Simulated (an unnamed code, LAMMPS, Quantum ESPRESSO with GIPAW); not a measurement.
# NMR parameters of a model of hydrous aluminosilicate glass, Si3Al4Li2H2O14, part 3 of 3

LAMMPS, the unnamed code and Quantum ESPRESSO with GIPAW; PBE.

So far. Step 1 (Making the glass): After the quench: 2 Li replaced by H on a nearby anion, under-bonded ones first and one H each. Step 3 (Field gradients): The largest coupling is 12.9 MHz, on Al6 (Al[4]).

### 6. NMR parameters atom by atom

A spectrum shows classes of sites and no single atoms, so each atom is labelled by its neighbours.

Reference lines, from the same functional and files: 29Si: δ = (307.6 − σ) / 1.246, zero at TMS, fitted to 11 measured sites in Al2Si2O5(OH)4, Al2SiO5, BaSiO3, Li2Si2O5, LiAlSi2O6, Mg3Si4O10(OH)2, Na2Si2O5, SiO2 and SrLi2SiO4 and others, with a scatter of 1.4 ppm (standard error over the points kept); 27Al: δ = (560.1 − σ) / 0.902, zero at aqueous Al3+, fitted to 7 measured sites in Al2O3, Al2PO4(OH)3, Al2SiO5, AlOOH, AlPO4 and Na2Al2B2O7, with a scatter of 4.0 ppm (standard error over the points kept); 7Li: δ = (88.02 − σ), zero at aqueous Li+, fitted to 7 measured sites in Li2CO3, Li2O, Li2S, Li2Si2O5, Li3PO4, LiF and SrLi2SiO4, with a scatter of 0.56 ppm (standard error over the points kept); 17O: δ = (263.5 − σ) / 1.182, zero at liquid water, fitted to 7 measured sites in Al2O3, Li2SO4·H2O, MgO, Na2Si2O5 and SiO2, with a scatter of 5.0 ppm (standard error over the points kept). Those crystals were relaxed in atoms and cell by the unnamed code on the PAW set used for this model (soft_1). The σ that goes into the lines is σ_iso plus the shape term of a spherical sample, 7.2 ppm here. No line is used for 1H: its fit to 5 measured sites scatters by 1.0 ppm, over our bar. The silicon line rests on four-coordinate oxides alone. Of the shifts, all of 27Al (fitted from 12.6 to 70.3 ppm) and all of 7Li (fitted from -0.65 to 2.8 ppm) lie beyond the fitted range, where the error can exceed the scatter.

The shieldings hold no macroscopic shape term. Neighbours count within bond cut-offs, each next neighbour once, also across a shared edge; Qn counts bridges to any network cation, and angles are those at anions between two network cations; modifiers count anions within a fixed reach (Li 2.6, Na and Ca 3.0, Sr 3.2, Ba 3.4, K 3.45 Å to O), and bonds to H stay out of an anion's mean; (×n) marks like atoms. Qn is a tetrahedron with n bridging anions; a number in brackets is a coordination number. C_Q is for 27Al, 7Li, 2H and 17O.

| atom | surroundings | further | mean bond (Å) | bridge angle (°) | σ_iso (ppm) | span (ppm) | δ_iso (ppm) | C_Q (MHz) | η_Q |
| --- | --- | --- | --- | --- | --- | --- | --- | --- | --- |
| Si1 | Q4 | next 4 Al, 1 Si (an anion bridges three) | 1.636 | 128 | 402.8 | 94.0 | -82.2 | - | - |
| Si2 | Q4 | next 3 Al, 2 Si (an anion bridges three) | 1.661 | 123 | 405.0 | 128.8 | -84.0 | - | - |
| Si3 | Q3 | next 3 Al, 1 Si (an anion bridges three) | 1.638 | 143 | 410.3 | 65.6 | -88.2 | - | - |
| Al4 | Al[4] | next 2 Al, 2 Si | 1.763 | 125 | 479.3 | 31.3 | 81.5 | 4.03 | 0.76 |
| Al5 | Al[4] | next 1 Al, 3 Si | 1.765 | 131 | 486.4 | 42.9 | 73.7 | 12.17 | 0.36 |
| Al6 | Al[4] | next 3 Al, 3 Si (an anion bridges three) | 1.794 | 120 | 486.2 | 106.2 | 73.8 | -12.88 | 0.84 |
| Al7 | Al[4] | next 2 Al, 2 Si (an anion bridges three) | 1.801 | 118 | 476.5 | 45.9 | 84.6 | 9.07 | 0.36 |
| Li8 | Li[4] | - | 2.069 | - | 82.07 | 7.2 | -1.26 | 0.199 | 0.41 |
| Li9 | Li[3] | - | 2.043 | - | 81.92 | 13.8 | -1.11 | -0.239 | 0.33 |
| H10 | H of Si-OH | next anion at 1.72 Å | 1.007 | - | 13.77 | 33.0 | - | 0.188 | 0.07 |
| H11 | H of Al-OH | next anion at 2.28 Å | 0.980 | - | 20.70 | 22.3 | - | 0.271 | 0.06 |
| O12 | O on 3 (AlSiSi) | - | 1.796 | - | 166.3 | 53.1 | 76.2 | 5.36 | 0.57 |
| O13 | bridging Al-O-Al | near 2 Li | 1.766 | 119 | 213.6 | 39.1 | 36.1 | 2.22 | 0.60 |
| O14 | bridging Al-O-Al | - | 1.750 | 106 | 207.1 | 70.7 | 41.6 | 2.96 | 0.60 |
| O15 | Al-OH | near 1 Li | 1.775 | - | 256.2 | 32.1 | 0.1 | -7.71 | 0.45 |
| O16 | bridging Al-O-Si | near 1 Li | 1.701 | 114 | 180.2 | 42.5 | 64.4 | -3.08 | 0.88 |
| O17 | bridging Al-O-Si | - | 1.666 | 153 | 212.3 | 80.4 | 37.2 | -4.14 | 0.71 |
| O18 | O on 3 (AlAlSi) | - | 1.819 | - | 198.3 | 63.6 | 49.0 | 4.80 | 0.25 |
| O19 | bridging Al-O-Si | near 1 Li | 1.713 | 117 | 205.0 | 57.6 | 43.4 | -3.98 | 0.41 |
| O20 | bridging Al-O-Si | near 1 Li | 1.680 | 156 | 201.8 | 76.7 | 46.1 | -4.58 | 0.41 |
| O21 | bridging Al-O-Al | near 1 Li | 1.724 | 135 | 204.7 | 50.5 | 43.7 | -2.31 | 0.78 |
| O22 | bridging Si-O-Si | - | 1.630 | 129 | 195.0 | 66.3 | 51.8 | -5.61 | 0.41 |
| O23 | bridging Al-O-Si | - | 1.685 | 122 | 193.9 | 42.1 | 52.8 | -3.81 | 0.66 |
| O24 | Si-OH | - | 1.618 | - | 222.9 | 58.7 | 28.3 | -7.14 | 0.54 |
| O25 | bridging Al-O-Si | - | 1.681 | 117 | 181.7 | 29.3 | 63.1 | -3.94 | 0.74 |

Gathered by surroundings (P_Q = |C_Q| (1 + η²/3)^½):

| nucleus | surroundings | atoms | scale | mean (ppm) | range (ppm) | mean P_Q (MHz) |
| --- | --- | --- | --- | --- | --- | --- |
| 29Si | Q4 | 2 | δ_iso | -83.1 | -84.0 to -82.2 | - |
| 29Si | Q3 | 1 | δ_iso | -88.2 | - | - |
| 27Al | Al[4] | 4 | δ_iso | 78.4 | 73.7 to 84.6 | 10.11 |
| 7Li | Li[3] | 1 | δ_iso | -1.11 | - | 0.243 |
| 7Li | Li[4] | 1 | δ_iso | -1.26 | - | 0.204 |
| 1H | H of Si-OH | 1 | σ_iso | 13.77 | - | - |
| 1H | H of Al-OH | 1 | σ_iso | 20.70 | - | - |
| 17O | O on 3 (AlSiSi) | 1 | δ_iso | 76.2 | - | 5.65 |
| 17O | bridging Si-O-Si | 1 | δ_iso | 51.8 | - | 5.76 |
| 17O | bridging Al-O-Si | 6 | δ_iso | 51.2 | 37.2 to 64.4 | 4.18 |
| 17O | O on 3 (AlAlSi) | 1 | δ_iso | 49.0 | - | 4.85 |
| 17O | bridging Al-O-Al | 3 | δ_iso | 40.5 | 36.1 to 43.7 | 2.67 |
| 17O | Si-OH | 1 | δ_iso | 28.3 | - | 7.47 |
| 17O | Al-OH | 1 | δ_iso | 0.1 | - | 7.97 |

Simulated spectrum: 29Si MAS at 12.5 kHz, 16.4 T (138.8 MHz), lines broadened by 2 ppm; rigid lattice, with dipolar and J couplings left out.

```json
{"δ (ppm)": "23.1", "intensity": "0.00"}
{"δ (ppm)": "16.6", "intensity": "0.00"}
{"δ (ppm)": "10.6", "intensity": "0.00"}
{"δ (ppm)": "4.5", "intensity": "0.01"}
{"δ (ppm)": "-1.5", "intensity": "0.00"}
{"δ (ppm)": "-7.5", "intensity": "0.00"}
{"δ (ppm)": "-13.5", "intensity": "0.00"}
{"δ (ppm)": "-19.6", "intensity": "0.00"}
{"δ (ppm)": "-25.6", "intensity": "0.00"}
{"δ (ppm)": "-31.6", "intensity": "0.00"}
{"δ (ppm)": "-37.6", "intensity": "0.00"}
{"δ (ppm)": "-43.7", "intensity": "0.00"}
{"δ (ppm)": "-50.2", "intensity": "0.00"}
{"δ (ppm)": "-56.2", "intensity": "0.00"}
{"δ (ppm)": "-62.2", "intensity": "0.00"}
{"δ (ppm)": "-68.3", "intensity": "0.00"}
{"δ (ppm)": "-74.3", "intensity": "0.01"}
{"δ (ppm)": "-80.3", "intensity": "0.13"}
{"δ (ppm)": "-82.8", "intensity": "1.00"}
{"δ (ppm)": "-86.3", "intensity": "0.16"}
{"δ (ppm)": "-88.4", "intensity": "0.86"}
{"δ (ppm)": "-92.4", "intensity": "0.02"}
{"δ (ppm)": "-98.4", "intensity": "0.00"}
{"δ (ppm)": "-104.4", "intensity": "0.00"}
{"δ (ppm)": "-110.4", "intensity": "0.00"}
{"δ (ppm)": "-116.5", "intensity": "0.00"}
{"δ (ppm)": "-123.0", "intensity": "0.00"}
{"δ (ppm)": "-129.0", "intensity": "0.00"}
{"δ (ppm)": "-135.1", "intensity": "0.00"}
{"δ (ppm)": "-141.1", "intensity": "0.00"}
{"δ (ppm)": "-147.1", "intensity": "0.00"}
{"δ (ppm)": "-153.1", "intensity": "0.00"}
{"δ (ppm)": "-159.2", "intensity": "0.00"}
{"δ (ppm)": "-165.2", "intensity": "0.00"}
{"δ (ppm)": "-171.2", "intensity": "0.01"}
{"δ (ppm)": "-177.2", "intensity": "0.00"}
{"δ (ppm)": "-183.3", "intensity": "0.00"}
{"δ (ppm)": "-189.3", "intensity": "0.00"}
```

Well-separated maxima, weaker and overlapping ones left out (ppm: height): -82.8: 1.00, -88.4: 0.86. Spinning sidebands lie 90 ppm apart.

Simulated spectrum: 27Al fast MAS, 11.7 T (129.9 MHz), central transition to second order, lines broadened by 6 ppm; rigid lattice, with dipolar and J couplings and satellite transitions left out.

δ (ppm), intensity and a bar:
```
    112.3       0.00 
    105.6       0.00 
     98.8       0.01 
     92.1       0.01 
     85.4       0.06 ##
     78.7       0.66 ####################
     74.2       1.00 ##############################
     72.0       0.87 ##########################
     65.3       0.44 #############
     58.6       0.33 ##########
     51.9       0.32 ##########
     45.2       0.39 ############
     42.9       0.41 ############
     38.5       0.36 ###########
     31.7       0.27 ########
     25.0       0.20 ######
     18.3       0.20 ######
     11.6       0.21 ######
      4.9       0.24 #######
     -0.1       0.28 ########
     -1.8       0.27 ########
     -8.5       0.23 #######
    -15.2       0.18 #####
    -21.9       0.11 ###
    -28.7       0.07 ##
    -35.4       0.06 ##
    -42.1       0.05 ##
    -48.8       0.05 #
    -55.5       0.04 #
    -62.2       0.03 #
    -68.9       0.03 #
    -75.6       0.03 #
    -82.3       0.01 
    -89.0       0.01 
    -95.8       0.00 
   -102.5       0.00 
   -109.2       0.00 
   -115.9       0.00 
   -122.0       0.00
```

Well-separated maxima, weaker and overlapping ones left out (ppm: height): 74.2: 1.00, 42.9: 0.41, -0.1: 0.28.

Simulated spectrum: 7Li fast MAS, 16.4 T (271.4 MHz), central transition to second order, lines broadened by 0.8 ppm; rigid lattice, with dipolar and J couplings and satellite transitions left out.

δ (ppm), intensity and a bar:
```
     2.09       0.00 
     1.90       0.00 
     1.72       0.00 
     1.53       0.00 
     1.34       0.01 
     1.15       0.01 
     0.96       0.01 
     0.77       0.01 
     0.58       0.01 
     0.39       0.01 
     0.20       0.02 
     0.01       0.02 #
    -0.17       0.04 #
    -0.36       0.09 ##
    -0.55       0.20 ######
    -0.74       0.42 #############
    -0.93       0.73 ######################
    -1.12       0.97 #############################
    -1.20       1.00 ##############################
    -1.31       0.95 #############################
    -1.50       0.70 #####################
    -1.69       0.39 ############
    -1.88       0.18 #####
    -2.06       0.08 ##
    -2.25       0.04 #
    -2.44       0.02 #
    -2.63       0.02 
    -2.82       0.01 
    -3.01       0.01 
    -3.20       0.01 
    -3.39       0.01 
    -3.58       0.01 
    -3.77       0.01 
    -3.95       0.00 
    -4.14       0.00 
    -4.33       0.00 
    -4.51       0.00
```

Well-separated maxima, weaker and overlapping ones left out (ppm: height): -1.20: 1.00.

### 7. A run with a fault

The input, scf.in:

```
&control
  calculation = 'scf'
  prefix = 'x'
  outdir = './tmp/'
  pseudo_dir = './'
/
&system
  ibrav = 0
  nat = 25
  ntyp = 5
  ecutwfc = 50
  ecutrho = 330
  nbnd = 58
  nosym = .true.
/
&electrons
  conv_thr = 1.0d-09
  mixing_beta = 0.7
  electron_maxstep = 3
/
ATOMIC_SPECIES
  Si 28.085 Si.pbe-n-kjpaw_psl.1.0.0-gipaw.UPF
  Al 26.982 Al.pbe-n-kjpaw_psl.1.0.0-gipaw.UPF
  Li 6.940 Li.pbe-sl-kjpaw_psl.1.0.0-gipaw.UPF
  H 1.008 H.pbe-kjpaw_psl.1.0.0-gipaw.UPF
  O 15.999 O.pbe-n-kjpaw_psl.1.0.0-gipaw.UPF
CELL_PARAMETERS angstrom
  6.91794819 0.11095841 -0.32361896
  0.11095841 6.55736115 0.21420107
  -0.32361896 0.21420107 6.82524407
ATOMIC_POSITIONS crystal
  Si 0.44927777 0.80811097 0.02748484
  Si 0.21103671 0.68692095 0.35922677
[... 17 atom lines left out ...]
  O 0.11540851 0.31122179 0.09795451
  O 0.47130432 0.20501320 0.33934770
  O 0.00606499 0.66138421 0.22538865
  O 0.24767821 0.51344494 0.53463875
  O 0.93045749 0.60377003 0.84563664
  O 0.64467738 0.92422937 0.09252200
K_POINTS automatic
  2 2 2 1 1 1
```

Launch:

```sh
$ mpirun -np 4 pw.x -nk 2 -in scf.in > scf.out
```

The program printed:

```text
[banner, memory and clock lines left out]
bravais-lattice index     =            0
     lattice parameter (alat)  =      13.0890  a.u.
     unit-cell volume          =    2081.9508 (a.u.)^3
     number of atoms/cell      =           25
     number of atomic types    =            5
     number of electrons       =       116.00
     number of Kohn-Sham states=           58
     kinetic-energy cutoff     =      50.0000  Ry
     charge density cutoff     =     330.0000  Ry
     scf convergence threshold =      1.0E-09
     mixing beta               =       0.7000
     number of iterations used =            8  plain     mixing
     Exchange-correlation= SLA-PW-PBX-PBC
                           (   1   4   3   4   0   0   0)
[...]
Si                4.00    28.08500     Si( 1.00)
     Al                3.00    26.98200     Al( 1.00)
     Li                3.00     6.94000     Li( 1.00)
     H                 1.00     1.00800     H ( 1.00)
     O                 6.00    15.99900     O ( 1.00)

     No symmetry found
[...]
number of k points=     4
[...]
Dense  grid:   210735 G-vectors     FFT dimensions: (  75,  72,  75)

     Smooth grid:    99381 G-vectors     FFT dimensions: (  60,  60,  60)

     Check: negative core charge=   -0.000003

     Initial potential from superposition of free atoms

     starting charge     115.9799, renormalised to     116.0000
     Starting wfcs are   96 randomized atomic wfcs

     Self-consistent Calculation

     iteration #  1     ecut=    50.00 Ry     beta= 0.70
     Davidson diagonalization with overlap
     ethr =  1.00E-02,  avg # of iterations =  2.0

     total energy              =    -911.83379020 Ry
     estimated scf accuracy    <       7.12850893 Ry

     iteration #  2     ecut=    50.00 Ry     beta= 0.70
     Davidson diagonalization with overlap
     ethr =  6.15E-03,  avg # of iterations =  6.8

     total energy              =    -916.01145925 Ry
     estimated scf accuracy    <       2.43660849 Ry

     iteration #  3     ecut=    50.00 Ry     beta= 0.70
     Davidson diagonalization with overlap
     ethr =  2.10E-03,  avg # of iterations =  2.5

     total energy              =    -915.88483154 Ry
     estimated scf accuracy    <       0.73326591 Ry

     End of self-consistent calculation

     convergence NOT achieved after   3 iterations: stopping

     XML data file, charge density
```

The SCF did not converge, so no response was computed. The fault: too few SCF iterations.

### 8. What came out

| Quantity | Value |
| --- | --- |
| non-bridging anions (with OH) per network cation | 0.29 |
| 29Si in Q4 | 2 atoms, mean δ_iso -83.1 ppm |
| 29Si in Q3 | 1 atom, mean δ_iso -88.2 ppm |
| 27Al, Al with 4 neighbours | 4 atoms, mean δ_iso 78.4 ppm, mean P_Q 10.11 MHz |
| 7Li, Li with 3 neighbours | 1 atom, mean δ_iso -1.11 ppm, mean P_Q 0.24 MHz |
| 7Li, Li with 4 neighbours | 1 atom, mean δ_iso -1.26 ppm, mean P_Q 0.20 MHz |
| 1H, H of Si-OH | 1 atom, mean σ_iso 13.77 ppm |
| 1H, H of Al-OH | 1 atom, mean σ_iso 20.70 ppm |
| 17O, O on 3 (AlSiSi) | 1 atom, mean δ_iso 76.2 ppm, mean P_Q 5.65 MHz |
| 17O, bridging Si-O-Si | 1 atom, mean δ_iso 51.8 ppm, mean P_Q 5.76 MHz |
| 17O, bridging Al-O-Si | 6 atoms, mean δ_iso 51.2 ppm, mean P_Q 4.18 MHz |
| 17O, O on 3 (AlAlSi) | 1 atom, mean δ_iso 49.0 ppm, mean P_Q 4.85 MHz |
| 17O, bridging Al-O-Al | 3 atoms, mean δ_iso 40.5 ppm, mean P_Q 2.67 MHz |
| 17O, Si-OH | 1 atom, mean δ_iso 28.3 ppm, mean P_Q 7.47 MHz |
| 17O, Al-OH | 1 atom, mean δ_iso 0.1 ppm, mean P_Q 7.97 MHz |

What this shows: The 25 atoms fall into 14 classes of surroundings; 29Si covers δ_iso -88.2 to -82.2 ppm over Q4 and Q3. The mean 29Si shift doesn't fall clearly at every step from Q3 to Q4 here (+5.2 ppm per bridge), as the usual order would have it; the next neighbours differ from site to site, which moves the shift too. Al-O-Si bridges have a mean P_Q of 4.2 MHz and Si-O-Si bridges 5.8 MHz, the drop that parts them in ¹⁷O MQMAS. The cell shrank by 0.3 % in volume. The shares of structural units belong to this one small cell, cooled at 100 K/ps, and are not those of a real glass; strain and the lack of motion tend to raise C_Q of tetrahedral and modifier sites. The protons were placed by hand on the quenched network, which was not melted with them. In tests on four oxide crystals this set-up gave field gradients 4 to 9 % above those of a second PAW code at oxygen, and 6 % below at Al in corundum. Shieldings of H without the shape term lie 7.2 ppm below those of a spherical sample. Hydrogen's values are less sure: it is a fixed classical nucleus here, and the bulk susceptibility matters on its narrow scale. The k mesh (2×2×2, shifted) is coarse and was not converged for this cell.

[Banner, clock, file and message-heading lines were taken out of the pw.x and gipaw.x logs.]

[Logs are printed without paths, hosts, clocks, repeated set-up lines and the standing remarks that a program may print on its own settings, such as how far it seeks lower states.]

[Hosts, paths, dates, database ids (printed as entryN), source tags and the programs' standing remarks are cut or masked in the printed files.]

[Where a shifted k mesh is named, it is that of the shielding runs; field gradients and relaxations by the unnamed code can have run on the unshifted mesh.]

[This study's Quantum ESPRESSO runs used a patched development version (8.0dev).]
